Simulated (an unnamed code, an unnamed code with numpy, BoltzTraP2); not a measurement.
# KNaF2 (invented, alpha-NaFeO2 type): deformation potentials from strained cells, part 2 of 2

What does a small strain do to the gap and valleys of KNaF2 (invented, alpha-NaFeO2 type)? The cell was relaxed beforehand at this level; its volume lies 5.0 % under that of the starting entry.

unnamed code; DFT PBEsol, scalar-relativistic, plane waves, PAW.

So far. Step 5 (Strained cell: uniform, -0.5 %): The pressure is 0.60 GPa.

## 8. Strained cell: along z, +0.5 %

A stretch along z gives the potentials and stresses for that axis.

The cell differs from the one that the last finished run ended in (a 6.142 → 6.172 Å, b 6.142 → 6.172 Å, c 6.144 → 6.172 Å).

Contents of input.yaml:

```yaml
crystal:
  lattice:
    - [1.749234452, 1.0099209817, 5.8319869681]
    - [-1.749234452, 1.0099209817, 5.8319869681]
    - [0.0, -2.0198419634, 5.8319869681]
  atoms:
    - { symbol: Na, position: [1.0, 0.0, 0.0] }
    - { symbol: K, position: [0.5, 0.5, 0.5] }
    - { symbol: F, position: [0.2600061234, 0.2600061234, 0.2600061234] }
    - { symbol: F, position: [0.7399938766, 0.7399938766, 0.7399938766] }
kpoints:
  mp_grid: { grid: [6, 6, 6] }
hamiltonian:
  xc: pbesol
scf:
  occupations: { method: gaussian, width: 0.01 }
  n_extra_bands: 7
output:
  forces: true
  stress: true
  eigenvalues: true
  eigenstates: { kpoints: [[0.0, 0.0, 0.0], [0.0, 0.0, 0.0]] }
  write_potential: true
  volumetric_format: npy
relax:
  adjacent_minimum: "off"
  f_tol: 0.002
  max_steps: 30
```

Command:

```
> dft run input.yaml --threads 2 --pin off --max-ram 5120MiB --backend cpu --events-out ev --progress --plain --runs-dir out
```

Numbers of over 12 decimals in the logs are rounded to 6 here.

The program printed:

```text
[...]
Crystal: 4 atoms, lattice volume = 61.816 Å³
Basis set: ecut = 420 eV, 1213 PW (Γ), FFT grids on a1−a2, a2, −a2+a3, exchange–correlation on 48×90×48 points (8 copies of the dense FFT grid, shifted against one another)
Bands: 23, of which v1, the nominal top of the filled ones, is band 16 counted from 1 (15 counted from 0)
Symmetry: 12 space group operations
[...]
--- Relaxed structure (2 steps of the walk, 2 accepted, 0 SCFs on fresh bases) ---
  F+E_penalty+E_count = -4597.89774049 eV   max|allowed force component| = 4.166e-4 eV/Å
  atoms:
    - { symbol: Na, position: [1.0, -1.1102230246251565e-16, -5.551115123125783e-17] }
    - { symbol: K, position: [0.500000, 0.500000, 0.500000] }
    - { symbol: F, position: [0.259924, 0.259924, 0.259924] }
    - { symbol: F, position: [0.740076, 0.740076, 0.740076] }
[key lines of the parts left out:]
SCF converged after 5 iterations
Free energy (F): -4597.897740 eV
Fermi energy:    4.423658 eV
P = ⅓ Tr σ = -0.2011 GPa (-2.011 kbar)
```

Wall time 2.6 s (2 threads of Arm Neoverse V2, shared host); peak memory 0.34 GiB.

From the run's Fermi level; bands 1 to 16 are filled. Levels at the listed points:

| k1 | k2 | k3 | band 14 (eV) | band 15 (eV) | band 16 (eV) | band 17 (eV) | band 18 (eV) | band 19 (eV) |
| --- | --- | --- | --- | --- | --- | --- | --- | --- |
| 0 | 0 | 0 | -3.075 | -3.075 | -3.032 | 3.032 | 6.19 | 7.396 |
| 0 | 0 | 0 | -3.075 | -3.075 | -3.032 | 3.032 | 6.19 | 7.396 |

## 9. Strained cell: along z, -0.5 %

The opposite sign, so that central differences cancel the even orders.

The cell differs from the one that the last finished run ended in (a 6.172 → 6.117 Å, b 6.172 → 6.117 Å, c 6.172 → 6.117 Å, α 32.9 → 33.2°, β 32.9 → 33.2°, γ 32.9 → 33.2°).

Edit input.yaml of step 8 so:

```diff
@@ -2,5 +2,5 @@
   lattice:
-    - [1.749234452, 1.0099209817, 5.8319869681]
-    - [-1.749234452, 1.0099209817, 5.8319869681]
-    - [0.0, -2.0198419634, 5.8319869681]
+    - [1.749234452, 1.0099209817, 5.773957247]
+    - [-1.749234452, 1.0099209817, 5.773957247]
+    - [0.0, -2.0198419634, 5.773957247]
   atoms:
```

The program printed:

```text
[...]
Crystal: 4 atoms, lattice volume = 61.201 Å³
Basis set: ecut = 420 eV, 1213 PW (Γ), FFT grids on a1−a2, a2, −a2+a3, exchange–correlation on 48×90×48 points (8 copies of the dense FFT grid, shifted against one another)
Bands: 23, of which v1, the nominal top of the filled ones, is band 16 counted from 1 (15 counted from 0)
Symmetry: 12 space group operations
[...]
--- Relaxed structure (2 steps of the walk, 2 accepted, 0 SCFs on fresh bases) ---
  F+E_penalty+E_count = -4597.89774088 eV   max|allowed force component| = 4.706e-4 eV/Å
  atoms:
    - { symbol: Na, position: [1.0, 5.551115123125783e-17, 0.0] }
    - { symbol: K, position: [0.5, 0.5, 0.5] }
    - { symbol: F, position: [0.260087, 0.260087, 0.260087] }
    - { symbol: F, position: [0.739913, 0.739913, 0.739913] }
[key lines of the parts left out:]
SCF converged after 5 iterations
Free energy (F): -4597.897741 eV
Fermi energy:    4.528413 eV
P = ⅓ Tr σ = 0.2050 GPa (2.050 kbar)
```

Wall time 2.7 s (2 threads); peak memory 0.34 GiB; 5 s of CPU time.

From the run's Fermi level; bands 1 to 16 are filled. Levels at the listed points:

| k1 | k2 | k3 | band 14 (eV) | band 15 (eV) | band 16 (eV) | band 17 (eV) | band 18 (eV) | band 19 (eV) |
| --- | --- | --- | --- | --- | --- | --- | --- | --- |
| 0 | 0 | 0 | -3.112 | -3.112 | -3.052 | 3.052 | 6.236 | 7.446 |
| 0 | 0 | 0 | -3.112 | -3.112 | -3.052 | 3.052 | 6.236 | 7.446 |

## 10. Deformation potentials

Levels of different cells share no zero. Differences between bands need none; single edges are taken against a deep semicore band.

This step: DFT PBEsol, scalar-relativistic, plane waves, PAW (unnamed code with numpy post-processing).

Numbers from this step:

* modulus for uniform scaling (Voigt): 38.8 GPa
* conduction volume potential: -1.221 eV, from the deepest semicore band
* valence volume potential: 3.583 eV, from the deepest semicore band
* longitudinal constants: 62.7, 62.7, 68.9 GPa, along x, y and z of the run's Cartesian frame, ions relaxed
* bulk modulus: 38.7 GPa
* volume deformation potential of the gap: -4.803 eV, dE_gap/dlnV

Central differences at +-0.005; hydro per unit volume strain; mean over a degenerate set; potential at the nuclei: smooth potential under a Gaussian of 0.2 Å, mean over atoms; neither reference gives absolute potentials; axial rows are left out, since a level close to the edge can cross it under strain. Deformation, by row:

| strain | band | point | kx (Å⁻¹) | ky (Å⁻¹) | kz (Å⁻¹) | dE/d(strain), from the electrostatic potential at the nuclei (eV) | the same from the deepest semicore band (eV) | lowest branch less the mean (eV) | highest branch less the mean (eV) |
| --- | --- | --- | --- | --- | --- | --- | --- | --- | --- |
| hydro | conduction | Γ | 0 | 0 | 0 | - | -1.221 | - | - |
| hydro | valence | Γ | 0 | 0 | 0 | - | 3.583 | - | - |

One per cent more volume, by uniform scaling, moves the gap of 6.08 eV by -48 meV.

## 11. Results

| Property | Result |
| --- | --- |
| modulus for uniform scaling (Voigt) | 38.8 GPa |
| conduction volume potential | -1.221 eV, from the deepest semicore band |
| valence volume potential | 3.583 eV, from the deepest semicore band |
| longitudinal constants | 62.7, 62.7, 68.9 GPa, along x, y and z of the run's Cartesian frame, ions relaxed |
| bulk modulus | 38.7 GPa |
| volume deformation potential of the gap | -4.803 eV, dE_gap/dlnV |

In words: The gap changes by -4.80 eV per unit of uniform volume strain; no pressure coefficient is given, since the simple scheme used here fails for monoclinic and triclinic cells, for very soft cells and where levels near the edge can cross. Uniform shrinking of the cell opens the gap. Differences between bands need no reference. Shifts of a single edge depend on the reference, and the one used here is not absolute. The structure was built on a prototype and is not known to exist; its stability against other structures was not tested. Heavy hole masses rest on level differences of a few meV, which the changing plane-wave count disturbs at this cutoff; they can be off by a quarter.

[Launcher and loader lines and one remark on files are left out of these logs.]

[Logs are printed without paths, hosts, clocks, repeated set-up lines and the standing remarks that a program may print on its own settings, such as how far it seeks lower states.]

[Hosts, paths, dates, database ids (printed as entryN), source tags and the programs' standing remarks are cut or masked in the printed files.]
